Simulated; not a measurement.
# Offsets and T(E) for CaTiO3/CaSnO3, part 3 of 5

Aim: the band alignment of CaTiO3/CaSnO3 and what a thin layer of the second crystal passes. The lead is CaTiO3 perovskite(001) and the layer set into it CaSnO3 perovskite(001), on a common net of side 3.975 Å (+2.2 % and -2.1 % against typed lattice constants near PBE's). Layer spacings come from each crystal relaxed along the normal on that net, and the joins take the mean spacing. The first steps treat the bulk crystals alone. LDA has lattice constants of its own, so the true strain differs.

LDA DFT, plane waves, PAW files (the session's first sound run).

So far. Step 5 (Band edges, strain 0.0219, crystal CaTiO3 …): The searched edges give 1.71 eV, as on the mesh. Step 6 (Transmission through the layer, stack CaTiO3 10 / …): At the listed wavevectors the lead's channels close after -0.03 eV and open again at +1.72 eV (grid energies). At +1.92 eV, 0.2 eV over the upper of these grid energies, the mean transmission is 7.1e-4, and at -0.23 eV it is 0.95.

### Step 7. Transmission through the layer, stack CaTiO3 10 / CaSnO3 4, barrier thickness 7.9 Å

Level of this step: LDA DFT, plane waves, PAW files; ballistic transmission by layer matching, the first crystal as both leads.

System of this step: CaTiO3 (10) / CaSnO3 (4). The cell holds 35 atoms: 21 O, 5 Ti, 7 Ca and 2 Sn. Its edges and angles: a = 3.975 Å, b = 3.975 Å, c = 26.588 Å, α = 90.0°, β = 90.0°, γ = 90.0°. Regions: 0: CaTiO3, 25 atoms (15 O, 5 Ti and 5 Ca); 1: CaSnO3, 10 atoms (6 O, 2 Sn and 2 Ca). The structure's axis is c.

A thicker layer on the same net, with the same lead.

Input file input.yaml:

```yaml
crystal:
  lattice:
    - [3.975, 0.0, 0.0]
    - [0.0, 3.975, 0.0]
    - [0.0, 0.0, 26.5880804061]
  atoms:
    - { symbol: O, position: [0.5, 0.0, 0.0] }
    - { symbol: O, position: [0.0, 0.5, 0.0] }
    - { symbol: Ti, position: [0.5, 0.5, 0.0] }
    - { symbol: O, position: [0.5, 0.5, 0.0700451862] }
    - { symbol: Ca, position: [0.0, 0.0, 0.0700451862] }
    - { symbol: O, position: [0.5, 0.0, 0.1400903724] }
    - { symbol: O, position: [0.0, 0.5, 0.1400903724] }
    - { symbol: Ti, position: [0.5, 0.5, 0.1400903724] }
    - { symbol: O, position: [0.5, 0.5, 0.2101355587] }
    - { symbol: Ca, position: [0.0, 0.0, 0.2101355587] }
    - { symbol: O, position: [0.5, 0.0, 0.2801807449] }
    - { symbol: O, position: [0.0, 0.5, 0.2801807449] }
    - { symbol: Ti, position: [0.5, 0.5, 0.2801807449] }
    - { symbol: O, position: [0.5, 0.5, 0.3502259311] }
    - { symbol: Ca, position: [0.0, 0.0, 0.3502259311] }
    - { symbol: O, position: [0.5, 0.0, 0.4202711173] }
    - { symbol: O, position: [0.0, 0.5, 0.4202711173] }
    - { symbol: Ti, position: [0.5, 0.5, 0.4202711173] }
    - { symbol: O, position: [0.5, 0.5, 0.4903163035] }
    - { symbol: Ca, position: [0.0, 0.0, 0.4903163035] }
    - { symbol: O, position: [0.5, 0.0, 0.5603614898] }
    - { symbol: O, position: [0.0, 0.5, 0.5603614898] }
    - { symbol: Ti, position: [0.5, 0.5, 0.5603614898] }
    - { symbol: O, position: [0.5, 0.5, 0.630406676] }
    - { symbol: Ca, position: [0.0, 0.0, 0.630406676] }
    - { symbol: O, position: [0.5, 0.0, 0.7028727863] }
    - { symbol: O, position: [0.0, 0.5, 0.7028727863] }
    - { symbol: Sn, position: [0.5, 0.5, 0.7028727863] }
    - { symbol: O, position: [0.5, 0.5, 0.7777598208] }
    - { symbol: Ca, position: [0.0, 0.0, 0.7777598208] }
    - { symbol: O, position: [0.5, 0.0, 0.8526468552] }
    - { symbol: O, position: [0.0, 0.5, 0.8526468552] }
    - { symbol: Sn, position: [0.5, 0.5, 0.8526468552] }
    - { symbol: O, position: [0.5, 0.5, 0.9275338897] }
    - { symbol: Ca, position: [0.0, 0.0, 0.9275338897] }
kpoints:
  mp_grid: { grid: [6, 6, 1] }
scf:
  occupations: { method: fixed }
  max_iter: 120
hamiltonian:
  xc: lda
output:
  eigenvalues: true
  transmission:
    leads: [[10, 15]]
    kpoints: [[0.0, 0.0], [0.5, 0.5]]
    e_range: [-1.5, 3.7]
    de: 0.07
  write_potential: true
  write_density: true
  volumetric_format: npy
  elf: true
```

Command:

```console
$ dft run input.yaml --threads 8 --pin off --max-ram 20480MiB --backend cpu --events-out ev --progress --plain --runs-dir out
```

Numbers of over 12 decimals in the logs are rounded to 6 here.

What it wrote:

```text
[...]
Crystal: 35 atoms, lattice volume = 420.108 Å³
Basis set: ecut = 420 eV, 8249 PW (Γ)
Bands: 177, of which v1, the nominal top of the filled ones, is band 142 counted from 1 (141 counted from 0)
Symmetry: 8 space group operations
[...]
k-points: 10 of 36
[...]
SCF iter   1: F=—  HF=-48127.878828 eV  |F-HF|=—  |Δ(HF+E_count)|=         —  Δρ=1.96e-2  dr2=1.50e0  ethr=1.77e-3  ⟨swp⟩=4.4  Hψ=6398  notcnv=0  defer=300
[...]
SCF iter  10: F=-48127.523099 eV  HF=-48127.523099 eV  |F-HF|=5.51e-9  |Δ(HF+E_count)|=   6.67e-8  Δρ=2.40e-6  dr2=2.09e-8  ethr=3.52e-11  ⟨swp⟩=17.4  Hψ=11498  notcnv=0
SCF 1 converged in 10 iterations: F = -48127.523099 eV  dr2 = 2.09e-8
[...]
transmission: 15 of 80 steps passed
transmission: 24 of 80 steps passed
[...]
transmission: 80 of 80 steps passed
SCF converged after 10 iterations
Free energy (F): -48127.523099 eV
[...]
Internal energy: -48127.523099 eV  (E = F + TS)
E sigma→0 (E₀):  -48127.523099 eV
Fermi energy:    8.751259 eV
[...]
--- Band table (eV; the first three rows and the last of 10) ---
  k-point 0: bands = [... 138 lower, 8.2271, 8.2271, 8.3005, 8.3005, 10.5290, 10.5801, 10.6414, 10.7030, ... 31 higher]
  k-point 1: bands = [... 138 lower, 7.9413, 8.0412, 8.1353, 8.1713, 10.8474, 11.0670, 11.1104, 11.1409, ... 31 higher]
  k-point 2: bands = [... 138 lower, 8.1757, 8.2678, 8.3762, 8.3895, 10.9208, 11.3677, 11.9035, 11.9739, ... 31 higher]
  k-point 9: bands = [... 138 lower, 8.7095, 8.7295, 8.7513, 8.7513, 12.4344, 12.4344, 12.5658, 12.5658, ... 31 higher]
--- Transmission ---
  basis      : 137 plane waves across, 40 finite elements along
  points     : 2, as listed
[...]
channels       : 0.000000e0 a spin
[...]
slowest decay  : 0.2358 /Å at (0.0000, 0.0000)
  junction   : crystal 0 to crystal 0, 9.55 to 32.41 Å
    transmission   : 0.000000e0 a spin
[...]
```

The job ended after 30 s (8 threads of Arm Neoverse V1, shared host; peak memory 2.8 GiB; 3.8 min of CPU time).

This step gave:

```
free energy                      : -48127.5231 eV
Fermi energy                     : 8.751 eV
gap on the k-mesh                : 1.778 eV
potential step in the lower lead : 21.7 meV
```

One spin. The transmission, mean over the listed wavevectors by energy, zero at the highest filled level on the SCF mesh:

```tsv
energy (eV)	transmission, mean over the listed wavevectors
-1.5000	1.94
-1.4300	2.47
-1.2200	1.63
-1.0100	1.24
-0.7300	1.07
-0.5200	1.01
-0.2400	0.849
-0.0300	0.546
0.2500	0
0.5300	0
0.7400	0
1.0200	0
1.2300	0
1.5100	0
1.7200	0
2.0000	5.0e-6
2.2800	1.4e-5
2.4900	1.9e-5
2.7700	2.4e-5
2.9800	2.7e-5
3.2600	3.0e-5
3.4700	3.0e-5
```

Electrostatic potential energy in the ca plane at fractional y = 0.500, with atoms of O and Ti and Sn within 0.2 Å of it. With pseudopotentials it is smooth inside the atoms' cores, unlike the true potential.

Ten even steps from '0' (-40 eV) to '9' (14 eV), each cell a mean:
```
82138999998303899999941169999999312799999972
97689999999868999999986789999999767999999997
86678999998766899999866678999998666799999986
53236853586323685358668867843686798677447852
31124610264212462016699976500276999764004731
42125721375212473127689976621475999675115742
74357987897434798788766668977887666689779864
98789999999878999999987789999998777899999998
95369999999535999999963489999999534899999984
71028999997201799999930059999998201799999961
```
Columns run along c (16.0 Å, from fractional 0.40 to 1.00 of the cell; values clipped at the 3rd and 97th percentile), rows up along a (4.0 Å). Atoms in or near the plane, at fractional coordinates: O at (0.42, 0.00), Ti at (0.42, 0.50), O at (0.49, 0.50), O at (0.56, 0.00), Ti at (0.56, 0.50), O at (0.63, 0.50), O at (0.70, 0.00), Sn at (0.70, 0.50), O at (0.78, 0.50), O at (0.85, 0.00), Sn at (0.85, 0.50), O at (0.93, 0.50).

Valence density in the ca plane at fractional y = 0.500, with atoms of O and Ti and Sn within 0.2 Å of it. It is the smooth field of the valence electrons, not physical close to the nuclei.

Values in units of 1e0 e/Å³, 6 rows by 16 columns, each cell a mean:
```
2.3 0.1 0.1 2.6 1.2 0.1 0.3 3.1 0.5 0.1 0.9 2.9 0.2 0.1 1.9 1.9
0.8 0.4 0.4 0.9 0.5 0.6 0.3 1.1 0.3 0.6 0.4 1.0 0.4 0.5 0.7 0.7
5.0 3.1 2.7 5.6 3.0 4.3 1.7 6.9 1.7 4.6 2.3 6.3 2.2 3.6 4.2 4.3
3.6 2.1 1.8 4.0 2.1 2.9 1.2 5.0 1.2 3.1 1.6 4.5 1.5 2.5 3.0 3.0
0.7 0.2 0.2 0.8 0.4 0.3 0.2 0.9 0.3 0.3 0.4 0.8 0.2 0.2 0.6 0.6
3.3 0.1 0.1 3.7 1.7 0.1 0.4 4.5 0.6 0.1 1.2 4.1 0.2 0.1 2.7 2.8
```
Columns run along c (16.0 Å, from fractional 0.00 to 0.60 of the cell), rows up along a (4.0 Å). Atoms in or near the plane, at fractional coordinates: O at (0.00, 0.00), Ti at (0.00, 0.50), O at (0.07, 0.50), O at (0.14, 0.00), Ti at (0.14, 0.50), O at (0.21, 0.50), O at (0.28, 0.00), Ti at (0.28, 0.50), O at (0.35, 0.50), O at (0.42, 0.00), Ti at (0.42, 0.50), O at (0.49, 0.50), O at (0.56, 0.00), Ti at (0.56, 0.50).

ELF in the ca plane at fractional y = 0.500, with atoms of O and Ti and Sn within 0.2 Å of it. It is the smooth field of the valence electrons, not physical close to the nuclei.

Ten even steps from '0' (0.00) to '9' (0.81), each cell a mean:
```
98897200159879830004997995100279789720002797
78873111126888411211588851121136886311311378
12311478511232126862123212687312222137873122
47752899943776269995267734999722002269996220
72263965955416478486460555947830001278487200
65563987955646379796374645978831001279797210
25521699831553159984146413899522112259994121
34431144212444213531245421354113443114641134
99996100038999720002799983000159999510101599
96598300169759940015984896100389569830003895
```
Columns run along c (16.0 Å, from fractional 0.26 to 0.86 of the cell), rows up along a (4.0 Å). Atoms in or near the plane, at fractional coordinates: O at (0.28, 0.00), Ti at (0.28, 0.50), O at (0.35, 0.50), O at (0.42, 0.00), Ti at (0.42, 0.50), O at (0.49, 0.50), O at (0.56, 0.00), Ti at (0.56, 0.50), O at (0.63, 0.50), O at (0.70, 0.00), Sn at (0.70, 0.50), O at (0.78, 0.50), O at (0.85, 0.00), Sn at (0.85, 0.50).

At the listed wavevectors the lead's channels close after +0.04 eV and open again at +1.79 eV (grid energies). At +1.99 eV, 0.2 eV over the upper of these grid energies, the mean transmission is 4.6e-6, and at -0.16 eV it is 0.78. In the worse lead the potential repeats within 22 meV, which the program lets pass.

### Step 8. Transmission through the layer, stack CaTiO3 10 / CaSnO3 6, barrier thickness 11.88 Å

System of this step: CaTiO3 (10) / CaSnO3 (6). The cell holds 40 atoms: 24 O, 5 Ti, 8 Ca and 3 Sn. Its edges and angles: a = 3.975 Å, b = 3.975 Å, c = 30.570 Å, α = 90.0°, β = 90.0°, γ = 90.0°. Regions: 0: CaTiO3, 25 atoms (15 O, 5 Ti and 5 Ca); 1: CaSnO3, 15 atoms (9 O, 3 Sn and 3 Ca). The structure's axis is c.

A thicker layer on the same net, with the same lead.

Input file input.yaml:

```yaml
crystal:
  lattice:
    - [3.975, 0.0, 0.0]
    - [0.0, 3.975, 0.0]
    - [0.0, 0.0, 30.5702853929]
  atoms:
    - { symbol: O, position: [0.5, 0.0, 0.0] }
    - { symbol: O, position: [0.0, 0.5, 0.0] }
    - { symbol: Ti, position: [0.5, 0.5, 0.0] }
    - { symbol: O, position: [0.5, 0.5, 0.0609208262] }
    - { symbol: Ca, position: [0.0, 0.0, 0.0609208262] }
    - { symbol: O, position: [0.5, 0.0, 0.1218416524] }
    - { symbol: O, position: [0.0, 0.5, 0.1218416524] }
    - { symbol: Ti, position: [0.5, 0.5, 0.1218416524] }
    - { symbol: O, position: [0.5, 0.5, 0.1827624786] }
    - { symbol: Ca, position: [0.0, 0.0, 0.1827624786] }
    - { symbol: O, position: [0.5, 0.0, 0.2436833048] }
    - { symbol: O, position: [0.0, 0.5, 0.2436833048] }
    - { symbol: Ti, position: [0.5, 0.5, 0.2436833048] }
    - { symbol: O, position: [0.5, 0.5, 0.304604131] }
    - { symbol: Ca, position: [0.0, 0.0, 0.304604131] }
    - { symbol: O, position: [0.5, 0.0, 0.3655249572] }
    - { symbol: O, position: [0.0, 0.5, 0.3655249572] }
    - { symbol: Ti, position: [0.5, 0.5, 0.3655249572] }
    - { symbol: O, position: [0.5, 0.5, 0.4264457834] }
    - { symbol: Ca, position: [0.0, 0.0, 0.4264457834] }
    - { symbol: O, position: [0.5, 0.0, 0.4873666096] }
    - { symbol: O, position: [0.0, 0.5, 0.4873666096] }
    - { symbol: Ti, position: [0.5, 0.5, 0.4873666096] }
    - { symbol: O, position: [0.5, 0.5, 0.5482874358] }
    - { symbol: Ca, position: [0.0, 0.0, 0.5482874358] }
    - { symbol: O, position: [0.5, 0.0, 0.6113138271] }
    - { symbol: O, position: [0.0, 0.5, 0.6113138271] }
    - { symbol: Sn, position: [0.5, 0.5, 0.6113138271] }
    - { symbol: O, position: [0.5, 0.5, 0.6764457834] }
    - { symbol: Ca, position: [0.0, 0.0, 0.6764457834] }
    - { symbol: O, position: [0.5, 0.0, 0.7415777397] }
    - { symbol: O, position: [0.0, 0.5, 0.7415777397] }
    - { symbol: Sn, position: [0.5, 0.5, 0.7415777397] }
    - { symbol: O, position: [0.5, 0.5, 0.8067096961] }
    - { symbol: Ca, position: [0.0, 0.0, 0.8067096961] }
    - { symbol: O, position: [0.5, 0.0, 0.8718416524] }
    - { symbol: O, position: [0.0, 0.5, 0.8718416524] }
    - { symbol: Sn, position: [0.5, 0.5, 0.8718416524] }
    - { symbol: O, position: [0.5, 0.5, 0.9369736087] }
    - { symbol: Ca, position: [0.0, 0.0, 0.9369736087] }
kpoints:
  mp_grid: { grid: [6, 6, 1] }
scf:
  occupations: { method: fixed }
  max_iter: 120
hamiltonian:
  xc: lda
output:
  eigenvalues: true
  dos: { projected: true, e_range: [-5, 7], de: 0.05 }
  transmission:
    leads: [[10, 15]]
    kpoints: [[0.0, 0.0], [0.5, 0.5]]
    e_range: [-1.5, 3.7]
    de: 0.07
  write_potential: true
  write_density: true
  volumetric_format: npy
checkpoint:
  write: b6.run
  compress: false
  write_wavefunctions: false
```

What it wrote:

```text
[...]
Crystal: 40 atoms, lattice volume = 483.030 Å³
Basis set: ecut = 420 eV, 9447 PW (Γ)
Bands: 203, of which v1, the nominal top of the filled ones, is band 163 counted from 1 (162 counted from 0)
Symmetry: 8 space group operations
[...]
k-points: 10 of 36
[...]
--- Transmission ---
  basis      : 137 plane waves across, 46 finite elements along
  points     : 2, as listed
[...]
crystal 0  : O3Ca1Ti1, at the sites [10, 15], period 3.7247 Å, over 18.62 Å; its Hamiltonian steps by up to 22.2 meV
[...]
channels       : 0.000000e0 a spin
[...]
slowest decay  : 0.2347 /Å at (0.0000, 0.0000)
  junction   : crystal 0 to crystal 0, 9.08 to 35.92 Å
    transmission   : 0.000000e0 a spin
[...]
[key lines of the parts left out:]
SCF converged after 10 iterations
Free energy (F): -57448.727061 eV
Fermi energy:    8.823673 eV
```

It took 41 s on 8 threads; peak memory 3.6 GiB; 5 min of CPU time.

At the listed wavevectors the lead's channels close after -0.03 eV and open again at +1.79 eV (grid energies). At +1.99 eV, 0.2 eV over the upper of these grid energies, the mean transmission is 3.0e-8, and at -0.23 eV it is 0.73. In the worse lead the potential repeats within 22 meV, which the program lets pass.

### Step 9. Comparing the runs

Times are for 8 threads of Arm Neoverse V1, shared host. Results by setting:

```tsv
no.	barrier thickness (Å)	potential step in the lower lead (meV)	time	memory (GiB)
1	3.92	25.7	22 s	2.1
2	7.9	21.7	30 s	2.8
3	11.88	22.2	41 s	3.6
```

The runs together. Transmission, mean over the listed wavevectors against energy, zero at the highest filled level on the SCF mesh:

```tsv
energy (eV)	3.92	7.9	11.88
-1.50	1.90	1.94	2.14
-1.29	2.23	1.61	1.37
-1.15	1.67	1.36	1.16
-0.94	1.33	1.17	1.04
-0.80	1.26	1.10	1.02
-0.59	1.13	1.03	1.00
-0.45	1.01	0.977	0.996
-0.24	0.949	0.849	0.759
-0.10	0.894	0.710	0.390
-0.03	0.735	0.546	0.195
0.11	0	0	0
0.32	0	0	0
0.46	0	0	0
0.67	0	0	0
0.81	0	0	0
1.02	0	0	0
1.16	0	0	0
1.37	0	0	0
1.51	0	0	0
1.72	6.6e-7	0	0
1.86	2.5e-4	9.8e-11	1.8e-9
2.07	0.00162	7.5e-6	4.6e-8
2.28	0.00246	1.4e-5	8.3e-8
2.42	0.00282	1.7e-5	1.1e-7
2.63	0.00312	2.2e-5	1.4e-7
2.77	0.00319	2.4e-5	1.6e-7
2.98	0.00314	2.7e-5	2.0e-7
3.12	0.00303	2.8e-5	2.3e-7
3.33	0.00274	3.0e-5	2.7e-7
3.47	0.00248	3.0e-5	3.0e-7
3.68	0.0450	0.00113	9.2e-5
```

### Step 10. Band offsets

This step: Band offsets by the line-up of averaged potentials, LDA DFT, plane waves, PAW files.

The middles of both crystals in the thickest stack are taken as bulk-like. The averaged potential there ties each bulk run's band edges to one scale.

Input file align.yaml:

```yaml
offset:
  left:
    bulk: { run: CaTiO3.run }
    window: [5.298, 11.528]
    period: 3.7247
  right:
    bulk: { run: CaSnO3.run }
    window: [21.643, 25.625]
    period: 3.9822
  interface: { run: b6.run, axis: 3 }
```

Command:

```console
$ dft align-bands align.yaml -- --threads 8 --pin off
```

What it wrote:

```text
valence offset -0.163 eV, conduction offset +0.204 eV (right less left)
  left: levels by lda on the potential of lda; from 5.30 to 11.53 Å its average varies by 0.0239 eV and climbs by +0.0239; the bulk's density to 0.00 %
  right: levels by lda on the potential of lda; from 21.64 to 25.62 Å its average varies by 0.0304 eV and climbs by +0.0304; the bulk's density to 0.00 %
  line-up +1.0948 eV
  of the cell's run: the potential's macroscopic average varies by 0.0304 eV from 21.643 to 25.625 Å, more than 0.03 eV: the crystal is too thin there to have an interior, or the window reaches out of it, or the period is not the layers'
```

Wall time 0.07 s (8 threads).

This step gave:

```yaml
valence_band_offset: -0.1628 eV
conduction_band_offset: 0.2036 eV
line_up_of_the_mean_potentials: 1.095 eV
climb_of_the_potential_across_the_left_window: 0.02393 eV
climb_of_the_potential_across_the_right_window: 0.03035 eV
```

The valence offset is -0.16 eV. The program warns that the averaged potential varies by up to 0.030 eV inside a window, over its limit of 0.03 eV, so these middles are not quite bulk-like. By hand: the valence edge lies +4.290 eV from the mean potential in the first crystal and +3.032 eV in the second, and the means differ by +1.095 eV across the join, so the offset is (+3.032) − (+4.290) + (+1.095) = -0.163 eV.

### Step 11. The alignment as a diagram

This step: Band alignment, LDA DFT, plane waves, PAW files.

No new run: the edges on one scale.

The band alignment (eV, zero at the valence edge of the left side):

```tsv
	conduction bottom	valence top
CaTiO3 (LDA)	1.71	0.00
CaSnO3 (LDA)	1.91	-0.16
```

(Continued in part 4 of 5.)

[Logs are printed without paths, hosts, clocks, repeated set-up lines and the standing remarks that a program may print on its own settings, such as how far it seeks lower states.]

[Hosts, paths, dates, database ids (printed as entryN), source tags and the programs' standing remarks are cut or masked in the printed files.]
